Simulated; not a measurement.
## Vibrations at V_B-H3 in BP (F-43m)

Aim: the vibrational modes that V_B-H3 brings to BP (F-43m) at charge 0. Model: a cell of 64 host atoms with 1 B taken out and 3 H put in, relaxed beforehand.

Calculated with an electronic-structure code; plane-wave PAW DFT, r2SCAN; finite-displacement force constants among the atoms nearest to a defect, the others at rest.

### 1. Set-up

The cell holds 66 atoms: 31 B, 32 P and 3 H. Cell: a = 9.073 Å, b = 9.073 Å, c = 9.073 Å, α = 90.0°, β = 90.0°, γ = 90.0°. It derives from BP (space group F-43m). Nearest the centre at fractional (0.500, 0.500, 0.500): H66 at 0.89 Å, H65 at 0.89 Å, H64 at 0.89 Å, P53 at 2.03 Å, P46 at 2.18 Å, P31 at 2.18 Å, P8 at 2.19 Å, B59 at 3.21 Å.

The cell's shortest repeat is 9.1 Å.

### 2. Vibrational modes, charge 0

Forces under small displacements give the force constants. A mode that lives on the defect needs only the atoms around it, at up to six displacements each.

The 7 atoms nearest to the defect's starting centre are displaced in turn, the others stay at rest.

Input file phon.q0/input.yaml:

```yaml
crystal:
  lattice:
    - [9.07280782, 0.0, 0.0]
    - [0.0, 0.0, -9.07280782]
    - [0.0, 9.07280782, 0.0]
  atoms:
    - { symbol: B, position: [-0.00110291819, -0.00093304075, 0.00080031125] }
    - { symbol: B, position: [-0.00130602268, 0.24934472076, 0.25025254187] }
    - { symbol: B, position: [0.2491775199, -0.00113104772, 0.25025893743] }
    - { symbol: B, position: [0.24905116486, 0.24922238433, -0.00029789136] }
    - { symbol: P, position: [0.12362441048, 0.12379773689, 0.375387385] }
    - { symbol: P, position: [0.121561077, 0.37453468616, 0.12271771354] }
    - { symbol: P, position: [0.37436628959, 0.12173126649, 0.12271409651] }
    - { symbol: P, position: [0.36168997855, 0.36185728025, 0.35912837535] }
    - { symbol: B, position: [-9.656624e-05, 6.507791e-05, 0.49999388013] }
    - { symbol: B, position: [5.03453e-06, 0.24922022449, 0.75064590832] }
    - { symbol: B, position: [0.24905502517, 0.00016995719, 0.75064908895] }
    - { symbol: B, position: [0.24799032559, 0.24816359773, 0.50055908098] }
    - { symbol: P, position: [0.12414424373, 0.1243106488, 0.87555802131] }
    - { symbol: P, position: [0.12450660524, 0.37487726261, 0.62498710762] }
    - { symbol: P, position: [0.3747040809, 0.12467679276, 0.62498401187] }
    - { symbol: P, position: [0.3747060311, 0.37487886446, 0.87519094572] }
    - { symbol: B, position: [-9.222628e-05, 0.49987544257, -0.00021097894] }
    - { symbol: B, position: [-0.00145598017, 0.74894124286, 0.25092608172] }
    - { symbol: B, position: [0.24448005081, 0.49877980223, 0.24570153989] }
    - { symbol: B, position: [0.24917600351, 0.74961222049, 0.00099785225] }
    - { symbol: P, position: [0.1235955965, 0.62396251251, 0.37590640505] }
    - { symbol: P, position: [0.12356396468, 0.87377552976, 0.12609212452] }
    - { symbol: P, position: [0.37429380621, 0.62421016833, 0.12551269216] }
    - { symbol: P, position: [0.37429233609, 0.87435413108, 0.37566152057] }
    - { symbol: B, position: [-0.0010393121, 0.49924048924, 0.50062434317] }
    - { symbol: B, position: [-0.00130281812, 0.74960997631, 0.75051965771] }
    - { symbol: B, position: [0.24801284472, 0.49930172025, 0.75168508815] }
    - { symbol: B, position: [0.24447562519, 0.75416880568, 0.50109387554] }
    - { symbol: P, position: [0.12363652254, 0.62447716118, 0.87605579807] }
    - { symbol: P, position: [0.12156149671, 0.87714964798, 0.62533847333] }
    - { symbol: P, position: [0.36171549137, 0.64074730508, 0.63799576072] }
    - { symbol: P, position: [0.37436792094, 0.87716102716, 0.87814306875] }
    - { symbol: B, position: [0.49970887849, 9.137497e-05, -0.00021593597] }
    - { symbol: B, position: [0.49861086256, 0.24464326305, 0.24570321512] }
    - { symbol: B, position: [0.74877535167, -0.00128534562, 0.25092940733] }
    - { symbol: B, position: [0.74943718574, 0.24934800661, 0.00099680315] }
    - { symbol: P, position: [0.62379646748, 0.1237631657, 0.37590884578] }
    - { symbol: P, position: [0.62404141773, 0.37446575275, 0.12551659696] }
    - { symbol: P, position: [0.87360451773, 0.12373111615, 0.12608813475] }
    - { symbol: P, position: [0.87418509707, 0.37445888725, 0.37565770683] }
    - { symbol: B, position: [0.49907574292, -0.00086842001, 0.50062438881] }
    - { symbol: B, position: [0.49912669168, 0.24820052868, 0.75166492676] }
    - { symbol: B, position: [0.74944460364, -0.00113181639, 0.75052048723] }
    - { symbol: B, position: [0.75401162746, 0.24463641936, 0.50109413766] }
    - { symbol: P, position: [0.62430501985, 0.12382146217, 0.87604335136] }
    - { symbol: P, position: [0.64058928412, 0.36190109321, 0.63797046938] }
    - { symbol: P, position: [0.87699007415, 0.12172371915, 0.6253363483] }
    - { symbol: P, position: [0.87698928584, 0.3745290773, 0.87814506225] }
    - { symbol: B, position: [0.49907481515, 0.49924540342, 0.00073704722] }
    - { symbol: B, position: [0.50020585257, 0.75059368532, 0.24927324126] }
    - { symbol: B, position: [0.7504222406, 0.50038070768, 0.24928025364] }
    - { symbol: B, position: [0.748772148, 0.74894285803, 0.00115328231] }
    - { symbol: P, position: [0.62878512608, 0.628959215, 0.37090404611] }
    - { symbol: P, position: [0.62300052108, 0.87506179841, 0.1248115141] }
    - { symbol: P, position: [0.87488666303, 0.62316532282, 0.12481270813] }
    - { symbol: P, position: [0.87488259064, 0.87504773757, 0.37670702385] }
    - { symbol: B, position: [0.49861146975, 0.75417647281, 0.75523216871] }
    - { symbol: B, position: [0.75401022058, 0.49877522974, 0.7552369364] }
    - { symbol: B, position: [0.7504141147, 0.75058264707, 0.49948665787] }
    - { symbol: P, position: [0.62379428266, 0.62396226152, 0.87610692404] }
    - { symbol: P, position: [0.62404331745, 0.87435258977, 0.62540518869] }
    - { symbol: P, position: [0.87418312038, 0.62420819325, 0.62540786106] }
    - { symbol: P, position: [0.87360799342, 0.87377682908, 0.87613686205] }
    - { symbol: H, position: [0.46158659534, 0.46174976544, 0.41788608772] }
    - { symbol: H, position: [0.46167306153, 0.58211248457, 0.53805606364] }
    - { symbol: H, position: [0.58210695618, 0.46191807944, 0.53795742277] }
  host:
    repeats: [2, 2, 2]
    atoms:
      - { symbol: B, position: [0.0, 0.0, 0.0] }
      - { symbol: B, position: [0.0, 0.5, 0.5] }
      # ... 6 more atoms of the perfect host
basis:
  ecutwfc: 500
  xc_grid: 2
hamiltonian:
  xc: r2scan
kpoints:
  mp_grid: { grid: [1, 1, 1] }
scf:
  occupations: { method: fermi_dirac, width: 0.01 }
  max_iter: 80
output: {}
checkpoint:
  read: "../q0.relax_smeared.run"
  write: "../phon.q0.run"
  compress: false
  write_wavefunctions: false
  write_every: 100000
phonons:
  supercell: [1, 1, 1]
  displaced_sites: [7, 30, 45, 52, 63, 64, 65]
```

Command:

```console
dft run input.yaml --threads 4 --pin off --max-ram 7536MiB --backend cpu --events-out ev --progress --plain --runs-dir out
```

Numbers of over 12 decimals in the logs are rounded to 6 here.

The program printed:

```text
[... repeated set-up lines and file paths are left out, and long positions are rounded to six places ...]
Warning: basis.xc_grid 2: finite-displacement phonons take 5 at the least, and a number is run as typed, so the frequencies can be off [figures from the program's tests cut]
Engine: dft, aarch64-unknown-linux-gnu
Pseudopotentials: kind: paw
Pseudopotential: B, paw, valence charge 3, recommended cutoff 500 eV (meta_gga), B.paw
Pseudopotential: P, paw, valence charge 5, recommended cutoff 500 eV (meta_gga), P.paw
Pseudopotential: H, paw, valence charge 1, recommended cutoff 500 eV (meta_gga), H.paw
Functional definition: r2SCAN
  parameter k0 = 0.174
  parameter k1 = 0.065
  parameter a1 = 4.9479
  exchange = r2scan_x(k0 = k0, k1 = k1, a1 = a1)
  correlation = r2scan_c
Crystal: 66 atoms, lattice volume = 746.836 Å³
Basis set: ecut = 500 eV, 18949 PW (Γ), exchange–correlation on 144×144×144 points (8 copies of the dense FFT grid, shifted against one another)
Bands: 194, of which v1, the nominal top of the filled ones, is band 128 counted from 1 (127 counted from 0)
Symmetry: 1 space group operations
k-points: 1
Non-local potential: B, projectors of the file, l = 0: 2, l = 1: 2, l = 2: 1
Non-local potential: P, projectors of the file, l = 0: 2, l = 1: 2, l = 2: 2
Non-local potential: H, projectors of the file, l = 0: 2, l = 1: 1
PAW form: soft (Blöchl's): semilocal exchange-correlation on the pseudo side does not see the compensation charge
PAW frozen core: B, regenerated for the run's functional (the file was generated under x = pbe(κ = 0.804, μ = 0.219515), c = pbe(β = 0.066725))
PAW frozen core: P, regenerated for the run's functional (the file was generated under x = pbe(κ = 0.804, μ = 0.219515), c = pbe(β = 0.066725))
PAW one-centre angular grid: B, 302 points (default); XC on 160 Gauss nodes
PAW one-centre angular grid: P, 302 points (default); XC on 160 Gauss nodes
PAW one-centre angular grid: H, 302 points (default); XC on 160 Gauss nodes
Initial density: read from a saved state, or passed on in memory by an earlier SCF of this step, an earlier step, the calling program or the single point that the run made first
Initial wavefunctions: those read from a saved state, or passed on in memory by an earlier step or the calling program
Functional: x = r2scan, c = r2scan; τ floored in thin density (d = 2e-4 eV/Å³)
iter 1 solved again at ethr=5.61e-12 eV; its pass at ethr=3.10e-3 eV (dr2=1.44e-8 eV) is discarded
SCF iter   1: F=—  HF=-29215.259215 eV  |F-HF|=—  |Δ(HF+E_count)|=         —  Δρ=1.68e-6  dr2=1.44e-8  dr2_τ=4.95e-10  ethr=5.61e-12  ⟨swp⟩=2.0  Hψ=545  notcnv=0
preconditioner: auto → Resta (q_TF=auto, 2.282 Å⁻¹)  ε∞=4.6  [insulator: Δε(μ)=0.835 eV  Ē_g=11.526 eV  σ=0.010 eV  W_gap=1.00  n_scr=146 (ndim 8)  ℏωp=21.7 eV  f_vac=0.000  D(μ)=0.00/eV (n_scr^D=0)  ε∞_Penn≈4.6]
SCF iter   2: F=—  HF=-29215.259215 eV  |F-HF|=—  |Δ(HF+E_count)|=   9.09e-9  Δρ=1.06e-6  dr2=5.92e-9  dr2_τ=1.92e-10  ethr=5.61e-12  ⟨swp⟩=2.0  Hψ=280  notcnv=0
SCF iter   3: F=-29215.259215 eV  HF=-29215.259215 eV  |F-HF|=1.35e-10  |Δ(HF+E_count)|=   6.32e-9  Δρ=6.15e-8  dr2=1.89e-11  dr2_τ=3.92e-11  ethr=1.00e-12  ⟨swp⟩=5.0  Hψ=809  notcnv=0
SCF 1 converged in 3 iterations: F = -29215.259215 eV  dr2 = 1.89e-11
[...]
SCF 2 converged in 2 iterations: F = -29215.259215 eV  dr2 = 6.74e-12
[...]
SCF 3 converged in 7 iterations: F = -29215.259122 eV  dr2 = 5.30e-13
[...]
SCF 4 converged in 3 iterations: F = -29215.259123 eV  dr2 = 5.83e-12
[...]
SCF 5 converged in 7 iterations: F = -29215.259138 eV  dr2 = 2.53e-13
[...]
SCF 6 converged in 4 iterations: F = -29215.259137 eV  dr2 = 4.23e-13
[...]
SCF 7 converged in 7 iterations: F = -29215.259124 eV  dr2 = 5.32e-13
[...]
SCF 8 converged in 3 iterations: F = -29215.259122 eV  dr2 = 5.65e-12
[...]
SCF 9 converged in 7 iterations: F = -29215.259122 eV  dr2 = 5.17e-13
[...]
SCF 10 converged in 3 iterations: F = -29215.259124 eV  dr2 = 5.40e-12
[...]
SCF 11 converged in 7 iterations: F = -29215.259123 eV  dr2 = 5.18e-13
[...]
SCF 12 converged in 3 iterations: F = -29215.259122 eV  dr2 = 5.44e-12
[...]
SCF 13 converged in 7 iterations: F = -29215.259137 eV  dr2 = 2.28e-13
[...]
SCF 14 converged in 4 iterations: F = -29215.259138 eV  dr2 = 4.01e-13
[...]
SCF 40 converged in 4 iterations: F = -29215.259138 eV  dr2 = 3.58e-13
[...]
SCF 41 converged in 7 iterations: F = -29215.259123 eV  dr2 = 4.55e-13
[...]
SCF 42 converged in 3 iterations: F = -29215.259122 eV  dr2 = 5.33e-12
[...]
SCF 43 converged in 7 iterations: F = -29215.259123 eV  dr2 = 5.17e-13
[...]
SCF 44 converged in 3 iterations: F = -29215.259122 eV  dr2 = 5.86e-12
SCF converged after 2 iterations
Free energy (F): -29215.259215 eV
Harris-Foulkes:  -29215.259215 eV  (|F-HF|=1.09e-11)
Internal energy: -29215.259215 eV  (E = F + TS)
E sigma→0 (E₀):  -29215.259215 eV
Fermi energy:    10.060182 eV
--- Per-component energies (eV) ---
  E_band       = 607.155642
  E_kinetic    = 3924.849269
  E_local      = -2221.072485  (includes V_loc(G=0)·N_el)
  E_nonlocal   = 1406.338777
  E_hartree    = 574.605481
  E_xc         = -2920.400442
  E_vxc        = -3470.175894  (∫ρ·V_xc dr)
  E_paw        = -20909.821345  (= ΣΔE_a)
  E_vpaw       = -340.376001  (= ΣTr[D̂ρ^β])
  E_aug_tail   = -0.001372  (compensation charges beyond the density's cutoff)
  E_vtau       = 158.382389  (kinetic-family band-sum trace: ∫τ·v_τ [+ j·A + Jᵃ·Aᵃ] dr)
  E_ewald      = -9066.278446
  E_core_change = -3.478653  (= ΣΔE_core)
  E_smearing   = -0.000000  (= −TS)
  E_closure    = -0.000000  (closes the sum)
  Σ components = -29215.259215   (vs F -29215.259215, Δ=0.00e0)
--- Forces (eV/Å), atoms counted from 1 ---
  atom   1  B      0.00037096     0.00000688    -0.00000804
  atom   2  B      0.00034131     0.00003917    -0.00024130
  [... 5 atoms left out ...]
  atom   8  P     -0.00009784     0.00008375     0.00030322
  [... 22 atoms left out ...]
  atom  31  P     -0.00041563     0.00016697    -0.00002961
  [... 14 atoms left out ...]
  atom  46  P     -0.00011531     0.00022114     0.00025671
  [... 3 atoms left out ...]
  atom  50  B      0.00035247     0.00028152    -0.00004562
  atom  51  B     -0.00036339    -0.00010793     0.00003225
  [... 1 atom left out ...]
  atom  53  P     -0.00026503     0.00052277     0.00050547
  [... 5 atoms left out ...]
  atom  59  B      0.00008814    -0.00000855    -0.00003428
  [... 4 atoms left out ...]
  atom  64  H      0.00016715    -0.00004764    -0.00022458
  atom  65  H     -0.00019757    -0.00006353     0.00014474
  atom  66  H     -0.00069143     0.00021440     0.00041394
  max |Σ_I F_I| component: 2.77e-3 eV/Å
--- Band table (eV) ---
  k-point 0: bands = ["-7.1206", "-5.6455", "-5.6453", "-5.5720", [... 186 left out ...] "16.2621", "16.3326", "16.3409", "16.3410"]
--- Phonons: 42 displaced members + reference (amplitude 0.0025 Å, Σ member SCF iterations 221) ---
  symmetry images taken by strict's conditions (phonons.symmetry_images: auto; settled by no image being taken that strict refuses)
  force constants formed among 7 of 66 sites (P 7, P 30, P 45, P 52, H 63, H 64, H 65); the other 59 at rest. The modes move the named sites alone.
  the frequencies, the zero-point energy and the sums are of the block with the acoustic sum rule laid on its rows. Row sums over every site: 4.4e-3 eV/Å² at the most
  transpose residual: 1.0e-4 eV/Å²
  largest component of a force at the reference: 6.9e-4 eV/Å on a named site, 9.8e-4 eV/Å on a site at rest
  frequencies among the named sites at Γ of the cell (cm⁻¹): 286.71 287.20 308.09 341.93 395.81 396.26 421.70 430.71 430.75 447.22 457.17 457.18 587.51 588.91 700.78 798.73 929.96 930.26 2406.00 2409.25 2551.96
  unstable modes among the named sites: 0
  frequencies as built, with no sum rule (cm⁻¹): 286.72 287.20 308.07 341.93 395.92 396.36 421.69 430.69 430.72 447.24 457.12 457.14 587.61 589.01 700.97 798.82 930.13 930.42 2406.27 2409.51 2552.22
  zero-point energy: 1.026843 eV/cell   skipped modes (ω ≤ 0): 0
  not written: the harmonic force-constant file, the file of eigenvectors (these modes' are written with the force constants), the density of states and the dispersion, which are of every site
```

Run time: 3.5 min. Hardware: 4 threads of Arm Neoverse V2, shared host; peak memory 1.1 GiB; 14 min of CPU time.

In the SCF lines HF is the Harris–Foulkes energy and dr2 the Hartree energy of the density residual, in eV; the loop may stop once dr2 is under the threshold and the program's other checks hold. Hψ counts applications of the Hamiltonian.

Frequencies (cm⁻¹): 287, 287, 308, 342, 396, 396, 422, 431, 431, 447, 457, 457, 588, 589, 701, 799, 930, 930, 2406, 2409, 2552.

The highest modes, neighbours within 0.3 cm⁻¹ together, with the atoms that hold the largest share of the mass-weighted motion:

```tsv
mode (cm⁻¹)	modes	mostly on	share
2552	1	3 H atoms	0.98
2409	1	3 H atoms	0.97
2406	1	3 H atoms	0.97
930	2	3 H atoms	0.98
799	1	3 H atoms	0.87
701	1	3 H atoms	0.90
589	1	3 H atoms	0.59
588	1	2 H atoms	0.56
457	2	3 P atoms	0.99
447	1	3 P atoms	0.98
```

Displacements in the mode at 2552 cm⁻¹, the longest set to 1:

```tsv
atom	x	y	z
H64	0.59	0.55	-0.59
H65	0.58	-0.58	0.54
H66	-0.53	-0.57	-0.57
P8	-0.02	-0.01	0.02
P31	-0.02	0.02	-0.01
P46	0.01	0.02	0.02
```

The same force constants with one atom's mass changed (harmonic; one of equivalent atoms and modes; a selection: the three modes with most weight on each atom were tried, and rows pass where the shift fits the atom's share).

```tsv
atom	mass (u)	new mass (u)	mode (cm⁻¹)	with the new mass (cm⁻¹)	old over new
H66	1.008	2.014	930	818	1.138
```

### 3. Results

| Item | Value |
| --- | --- |
| atoms displaced | 7 |
| highest modes | 2552, 2409, 2406, 930 (2 modes) cm⁻¹ |
| highest mode lies on | 3 H atoms, share 0.98 |

**Reading.** The highest mode among the displaced atoms lies at 2552 cm⁻¹, with a share of 0.98 on 3 H atoms. More than 3 % above the host's highest zone-centre mode (807 cm⁻¹, from a linear-response run of the host's unit cell, which may be at another functional or a lower cutoff, so it is good to some per cent) lie 2552 cm⁻¹ (3 H atoms), 2409 cm⁻¹ (3 H atoms), 2406 cm⁻¹ (3 H atoms), 930 cm⁻¹ (2 modes, 3 H atoms). A mode above the host's spectrum can't spread into the crystal, and holding atoms can only lower the highest mode, so that one is local unless the host has higher modes off the zone centre. In the relaxed cell the nearest neighbours of H64 are P8 at 1.39 Å, H65 at 1.54 Å and H66 at 1.54 Å. The highest mode is shared by several hydrogen atoms, so no shift for one replaced atom is given for it. Limits: harmonic modes at zero temperature, the far atoms held, one cell of 66 atoms sampled at the zone centre, and r2SCAN's own bond lengths, which move frequencies by a few per cent. The run warns that the grid of the exchange–correlation energy is coarse for finite displacements.

[Logs are printed without paths, hosts, clocks, repeated set-up lines and the standing remarks that a program may print on its own settings, such as how far it seeks lower states.]

[Hosts, paths, dates, database ids (printed as entryN), source tags and the programs' standing remarks are cut or masked in the printed files.]

[For some hosts the program warned that the k-mesh of the response run may be too coarse for force constants and the static dielectric constant; such warnings are not shown here.]
